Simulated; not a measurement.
# Scatterers in a linear Sn chain, part 2 of 5

Which defect blocks the current most, and in which spin?

DFT PBEsol, plane waves, PAW; relaxation of a chain's period (the session's first sound run).

So far. Step 2 (Relaxing the period): The cell's length comes to 2.695 Å with no moment.

## 3. The wire at its relaxed period

This step: DFT PBEsol, plane waves, PAW; channels and complex bands of a perfect chain.

At the relaxed period the Bloch states of the perfect chain are found at each energy: those that move forward count the open channels, and those that decay describe how a disturbance dies away inside the wire itself. An energy step of 0.035 eV is under the 0.039 eV that the program asks for its thermal average at 300 K.

Input file input.yaml:

```yaml
crystal:
  lattice:
    - [7.5, 0.0, 0.0]
    - [0.0, 7.5, 0.0]
    - [0.0, 0.0, 2.6954941216]
  atoms:
    - { symbol: Sn, position: [0.5, 0.5, 0.0] }
kpoints:
  mp_grid: { grid: [1, 1, 30] }
scf:
  occupations: { method: fermi_dirac, width: 0.05 }
hamiltonian:
  xc: pbesol
output:
  transmission:
    e_range: [-2, 2]
    de: 0.035
    kmesh: [1, 1]
    reduced_basis: true
    leads: [[0, 0]]
```

Started as:

```
dft run input.yaml --threads 4 --pin off --max-ram 8192MiB --backend cpu --events-out ev --progress --plain --runs-dir out
```

Numbers of over 12 decimals in the logs are rounded to 6 here.

The program printed:

```text
[...]
Crystal: 1 atoms, lattice volume = 151.622 Å³
Basis set: ecut = 420 eV, 3017 PW (Γ)
Bands: 11, of which v1, the nominal top of the filled ones, is band 7 counted from 1 (6 counted from 0)
Symmetry: 16 space group operations
[...]
k-points: 16 of 30
[...]
SCF iter   1: F=—  HF=-5948.213818 eV  |F-HF|=—  |Δ(HF+E_count)|=         —  Δρ=1.93e-3  dr2=4.71e-3  ethr=1.77e-3  ⟨swp⟩=6.0  Hψ=1263  notcnv=0
[...]
SCF iter   6: F=-5948.212859 eV  HF=-5948.212859 eV  |F-HF|=2.02e-9  |Δ(HF+E_count)|=   2.00e-7  Δρ=2.65e-6  dr2=1.94e-8  ethr=7.14e-10  ⟨swp⟩=2.9  Hψ=737  notcnv=0
SCF 1 converged in 6 iterations: F = -5948.212859 eV  dr2 = 1.94e-8
[...]
transmission: 4 of 24 steps passed
transmission: 8 of 24 steps passed
[...]
transmission: 24 of 24 steps passed
SCF converged after 6 iterations
Free energy (F): -5948.212859 eV
[...]
Internal energy: -5948.203994 eV  (E = F + TS)
E sigma→0 (E₀):  -5948.208427 eV
Entropy (-TS):   -0.008865 eV (-8.865 meV/atom)
Fermi energy:    -1.765754 eV
[...]
--- Band table (eV; the first three rows and the last of 16) ---
  k-point 0: bands = [... 3 lower, -22.7551, -22.7551, -10.2283, -2.6464, -2.6464, 1.3967, 2.7261, 4.0437]
  k-point 1: bands = [... 3 lower, -22.7592, -22.7592, -10.2055, -2.6198, -2.6198, 1.4189, 2.7486, 4.0656]
  k-point 2: bands = [... 3 lower, -22.7713, -22.7713, -10.1372, -2.5405, -2.5405, 1.4856, 2.8160, 4.1313]
  k-point 15: bands = [... 3 lower, -22.8992, -22.5456, -4.7602, -4.4663, 1.6161, 1.6161, 4.9006, 4.9006]
--- Transmission ---
  basis      : 497 plane waves across, 4 finite elements along
  points     : 1, standing for a mesh of 1 x 1
  filling    : by the input's occupations and mesh, since the crystals that have channels conduct as metals do. If one of these is a semiconductor, that mesh has misplaced its level
  energies   : 115 from -2.000000 to 1.990000 eV about the Fermi level, 0.035000 eV apart; the leads are filled to 0.000000 eV, and channels, transmission and decay are at -0.005000 eV
  crystal 0  : Sn1, at the sites [0, 0], period 2.6955 Å: whole cells are its period
    offset         : up to 0.0000 Å between an atom of the period and one for which it stands
    filled         : 12.3 meV under the level at which it is neutral
    channels       : 3.000000e0 a spin
    conductance    : 4.1323e14 S/m² at 300 K; may be off by some 0.0 % by where its bands' edges are placed, 0.0 % from the distance to neutral
```

Elapsed: 7.6 s, on 4 threads of AMD EPYC 7B13 (Zen 3), shared host; peak memory 0.55 GiB; 26 s of CPU time.

Numbers from this step:

| Item | Value |
| --- | --- |
| energy at zero smearing | -5948.2084 eV |
| channels at the energy nearest the Fermi level, one spin | 3 |
| conductance of the lead as this run defines it | 3.000 G₀ |
| band gap | 0 eV |

The open channels of the lead, one spin by energy, zero at the Fermi level:

| energy (eV) | open channels of the lead, one spin |
| --- | --- |
| -2.00 | 1 |
| -1.90 | 1 |
| -1.79 | 1 |
| -1.69 | 1 |
| -1.58 | 1 |
| -1.48 | 1 |
| -1.37 | 1 |
| -1.23 | 1 |
| -1.12 | 1 |
| -1.02 | 1 |
| -0.92 | 1 |
| -0.81 | 3 |
| -0.70 | 3 |
| -0.60 | 3 |
| -0.49 | 3 |
| -0.39 | 3 |
| -0.28 | 3 |
| -0.18 | 3 |
| -0.07 | 3 |
| -0.01 | 3 |
| 0.07 | 3 |
| 0.17 | 3 |
| 0.28 | 3 |
| 0.38 | 3 |
| 0.48 | 3 |
| 0.59 | 3 |
| 0.69 | 3 |
| 0.80 | 3 |
| 0.91 | 3 |
| 1.01 | 3 |
| 1.11 | 3 |
| 1.22 | 3 |
| 1.36 | 3 |
| 1.47 | 3 |
| 1.57 | 3 |
| 1.68 | 3 |
| 1.78 | 3 |
| 1.89 | 3 |
| 1.99 | 3 |

The slowest values at each energy, most degenerate partners merged, listed up to 1.5 1/Å. Im kz of the slowest decaying states against energy, zero at the Fermi level:

| energy (eV) | decay 1 (Å⁻¹) | decay 2 (Å⁻¹) | decay 3 (Å⁻¹) | decay 4 (Å⁻¹) |
| --- | --- | --- | --- | --- |
| -2.000 | 0.497 | 1.18 | 1.32 | 1.43 |
| -1.790 | 0.449 | 1.16 | 1.30 | 1.41 |
| -1.615 | 0.405 | 1.14 | 1.28 | 1.40 |
| -1.405 | 0.343 | 1.11 | 1.26 | 1.38 |
| -1.195 | 0.266 | 1.09 | 1.24 | 1.36 |
| -0.985 | 0.154 | 1.06 | 1.21 | 1.35 |
| -0.810 | 1.04 | 1.19 | 1.33 | 1.35 |
| -0.600 | 1.01 | 1.17 | 1.31 | 1.33 |
| -0.390 | 0.981 | 1.15 | 1.30 | 1.31 |
| -0.215 | 0.956 | 1.12 | 1.28 | 1.29 |
| -0.005 | 0.926 | 1.10 | 1.26 | 1.27 |
| 0.205 | 0.895 | 1.07 | 1.24 | 1.24 |
| 0.415 | 0.862 | 1.05 | 1.22 | 1.22 |
| 0.590 | 0.834 | 1.02 | 1.20 | 1.20 |
| 0.800 | 0.800 | 0.996 | 1.18 | 1.18 |
| 1.010 | 0.763 | 0.967 | 1.15 | 1.16 |
| 1.185 | 0.732 | 0.943 | 1.13 | 1.14 |
| 1.395 | 0.692 | 0.912 | 1.10 | 1.12 |
| 1.605 | 0.649 | 0.881 | 1.08 | 1.10 |
| 1.815 | 0.604 | 0.848 | 1.05 | 1.08 |

By hand: the program gives 4.1323 × 10^14 S/m² over the cell's cross-section of 56.25 Å² = 5.625 × 10^-19 m², so one cell conducts 2.324 × 10^-4 S. Divided by G0 = 2e²/h = 7.748 × 10^-5 S this is 3.00 G0, a resistance of 4.30 kΩ.

At the computed energy nearest the Fermi level there are 3 channels a spin, and the thermal average gives 3.00 G₀.

## 4. Relaxation of the scattering region, 12 atoms, defect one Sn replaced by Ag

This step: DFT PBEsol, plane waves, PAW; relaxation of a junction in a chain, ends held.

System of this step: linear Sn chain, one Sn replaced by Ag. The cell holds 12 atoms: 11 Sn and 1 Ag. Its edges and angles: a = 7.500 Å, b = 7.500 Å, c = 32.454 Å, α = 90.0°, β = 90.0°, γ = 90.0°. Regions: held atoms, 7 atoms (7 Sn); free atoms, 5 atoms (4 Sn and 1 Ag). Vacuum lies along a and b. The structure's axis is c.

5 atoms at the defect are free to relax, while 7 stay where the perfect chain has them, so that the ends still repeat as a lead.

Input file input.yaml:

```yaml
crystal:
  lattice:
    - [7.5, 0.0, 0.0]
    - [0.0, 7.5, 0.0]
    - [0.0, 0.0, 32.4539294596]
  atoms:
    - { symbol: Sn, position: [0.5, 0.5, 0.0] }
    - { symbol: Sn, position: [0.5, 0.5, 0.083056017] }
    - { symbol: Sn, position: [0.5, 0.5, 0.166112034] }
    - { symbol: Sn, position: [0.5, 0.5, 0.249168051] }
    - { symbol: Sn, position: [0.5, 0.5, 0.332224069] }
    - { symbol: Sn, position: [0.5, 0.5, 0.415280086] }
    - { symbol: Ag, position: [0.5, 0.5, 0.5] }
    - { symbol: Sn, position: [0.5, 0.5, 0.584719914] }
    - { symbol: Sn, position: [0.5, 0.5, 0.667775931] }
    - { symbol: Sn, position: [0.5, 0.5, 0.750831949] }
    - { symbol: Sn, position: [0.5, 0.5, 0.833887966] }
    - { symbol: Sn, position: [0.5, 0.5, 0.916943983] }
kpoints:
  mp_grid: { grid: [1, 1, 2] }
scf:
  occupations: { method: fermi_dirac, width: 0.05 }
hamiltonian:
  xc: pbesol
relax:
  constraints: [{ sites: [0, 1, 2, 3, 9, 10, 11] }]
  f_tol: 0.03
  max_steps: 40
```

The program printed:

```text
[...]
Crystal: 12 atoms, lattice volume = 1825.534 Å³
Basis set: ecut = 420 eV, 35685 PW (Γ), exchange–correlation on 108×108×450 points (8 copies of the dense FFT grid, shifted against one another)
Bands: 104, of which v1, the nominal top of the filled ones, is band 87 counted from 1 (86 counted from 0)
Symmetry: 16 space group operations
[...]
k-points: 2
[...]
SCF iter   1: F=—  HF=-72951.015853 eV  |F-HF|=—  |Δ(HF+E_count)|=         —  Δρ=3.02e-3  dr2=8.00e-1  ethr=1.77e-3  ⟨swp⟩=6.5  Hψ=799  notcnv=0  defer=2
[...]
SCF iter   8: F=-72950.924463 eV  HF=-72950.924465 eV  |F-HF|=2.84e-6  |Δ(HF+E_count)|=   1.90e-6  Δρ=6.18e-6  dr2=3.62e-6  ethr=1.30e-8  ⟨swp⟩=4.5  Hψ=625  notcnv=0
SCF 1 converged in 8 iterations: F = -72950.924463 eV  dr2 = 3.62e-6
[...]
relax step   1: F+E_penalty+E_count = -72950.92446257 eV  Δ(F+E_penalty+E_count) = +0.000e0 eV  max|allowed force component| = 7.019e-1 eV/Å  Δτ_max = 0.0000 Å  (8 SCF iters, dr2 threshold 2.25e-5 eV, accepted)
[...]
SCF iter   6: F=-72950.994489 eV  HF=-72950.994495 eV  |F-HF|=5.78e-6  |Δ(HF+E_count)|=   2.74e-5  Δρ=2.00e-5  dr2=1.46e-5  ethr=1.78e-8  ⟨swp⟩=4.0  Hψ=980  notcnv=0
SCF 2 converged in 6 iterations: F = -72950.994489 eV  dr2 = 1.46e-5
relax step   2: F+E_penalty+E_count = -72950.99448929 eV  Δ(F+E_penalty+E_count) = -7.003e-2 eV  max|allowed force component| = 2.166e-1 eV/Å  Δτ_max = 0.1275 Å  (6 SCF iters, dr2 threshold 3.08e-5 eV, accepted)
SCF iter   1: F=—  HF=-72951.001824 eV  |F-HF|=—  |Δ(HF+E_count)|=         —  Δρ=4.20e-4  dr2=7.73e-2  ethr=1.59e-4  ⟨swp⟩=3.5  Hψ=334  notcnv=0  defer=7
[...]
SCF iter   6: F=-72950.999091 eV  HF=-72950.999091 eV  |F-HF|=2.83e-7  |Δ(HF+E_count)|=   1.98e-6  Δρ=4.24e-6  dr2=7.74e-7  ethr=1.69e-9  ⟨swp⟩=5.0  Hψ=672  notcnv=0
SCF 3 converged in 6 iterations: F = -72950.999091 eV  dr2 = 7.74e-7
relax step   3: F+E_penalty+E_count = -72950.99909107 eV  Δ(F+E_penalty+E_count) = -4.602e-3 eV  max|allowed force component| = 1.647e-2 eV/Å  Δτ_max = 0.0166 Å  (6 SCF iters, dr2 threshold 2.93e-6 eV, accepted)
[...]
SCF iter   4: F=-72950.999092 eV  HF=-72950.999092 eV  |F-HF|=1.39e-8  |Δ(HF+E_count)|=   2.80e-8  Δρ=4.52e-7  dr2=1.58e-8  ethr=5.78e-11  ⟨swp⟩=4.0  Hψ=813  notcnv=0
SCF 4 converged in 4 iterations: F = -72950.999092 eV  dr2 = 1.58e-8
relax step   4: F+E_penalty+E_count = -72950.99909151 eV  Δ(F+E_penalty+E_count) = -4.419e-7 eV  max|allowed force component| = 1.649e-2 eV/Å  Δτ_max = 0.0000 Å  (4 SCF iters, accepted)
SCF converged after 4 iterations
Free energy (F): -72950.999092 eV
[...]
Internal energy: -72950.872927 eV  (E = F + TS)
E sigma→0 (E₀):  -72950.936009 eV
Entropy (-TS):   -0.126165 eV (-10.514 meV/atom)
Fermi energy:    -1.775289 eV
[...]
--- Forces (eV/Å), atoms counted from 1 ---
  atom   1  Sn    -0.00000000     0.00000000     0.00000000
  atom   2  Sn     0.00000000     0.00000000    -0.13217664
  atom   3  Sn     0.00000000    -0.00000000    -0.31928036
  atom   4  Sn     0.00000000     0.00000000     0.82518483
  atom   5  Sn     0.00000000     0.00000000    -0.00057725
  atom   6  Sn     0.00000000     0.00000000    -0.01649437
  atom   7  Ag     0.00000000     0.00000000     0.00000000
  atom   8  Sn     0.00000000     0.00000000     0.01649437
  atom   9  Sn     0.00000000     0.00000000     0.00057725
  atom  10  Sn     0.00000000     0.00000000    -0.82518483
  atom  11  Sn     0.00000000    -0.00000000     0.31928036
  atom  12  Sn     0.00000000     0.00000000     0.13217664
  max |Σ_I F_I| component: 1.58e-25 eV/Å
--- Relaxed structure (4 steps of the walk, 4 accepted, 0 SCFs on fresh bases) ---
  F+E_penalty+E_count = -72950.99909151 eV   max|allowed force component| = 1.649e-2 eV/Å
  atoms:
    - { symbol: Sn, position: [0.5, 0.5, 0.0] }
    - { symbol: Sn, position: [0.5, 0.5, 0.083056017] }
    - { symbol: Sn, position: [0.5, 0.5, 0.166112034] }
    - { symbol: Sn, position: [0.5, 0.5, 0.249168051] }
    - { symbol: Sn, position: [0.5, 0.5, 0.335641] }
    - { symbol: Sn, position: [0.5, 0.5, 0.417564] }
    - { symbol: Ag, position: [0.5, 0.5, 0.500000] }
    - { symbol: Sn, position: [0.5, 0.5, 0.582436] }
    - { symbol: Sn, position: [0.5, 0.5, 0.664359] }
    - { symbol: Sn, position: [0.5, 0.5, 0.750832] }
    - { symbol: Sn, position: [0.5, 0.5, 0.833888] }
    - { symbol: Sn, position: [0.5, 0.5, 0.916944] }
```

Run time: 16 s. Hardware: 4 threads; peak memory 2.4 GiB.

Step by step:

| step | energy less that of the first step (eV) | largest force component (eV/Å) |
| --- | --- | --- |
| 1 | 0.0000 | 0.7019 |
| 2 | -0.0700 | 0.2166 |
| 3 | -0.0746 | 0.0165 |
| 4 | -0.0746 | 0.0165 |

The run keeps the 16 symmetry operations that it works with, so distortions that break them were not tested.

The atoms that moved most (Å):

| atom | dx | dy | dz | length |
| --- | --- | --- | --- | --- |
| Sn9 | 0.000 | 0.000 | -0.111 | 0.111 |
| Sn5 | 0.000 | 0.000 | 0.111 | 0.111 |
| Sn8 | 0.000 | 0.000 | -0.074 | 0.074 |
| Sn6 | 0.000 | 0.000 | 0.074 | 0.074 |

Numbers from this step:

```
energy at zero smearing : -72950.9360 eV
```

The largest force component on a free atom ends at 0.016 eV/Å, under the limit of 0.03. Ag ends nearest to Sn at 2.68 Å and Sn at 2.68 Å.

(Continued in part 3 of 5.)

[Logs are printed without paths, hosts, clocks, repeated set-up lines and the standing remarks that a program may print on its own settings, such as how far it seeks lower states.]

[Hosts, paths, dates, database ids (printed as entryN), source tags and the programs' standing remarks are cut or masked in the printed files.]
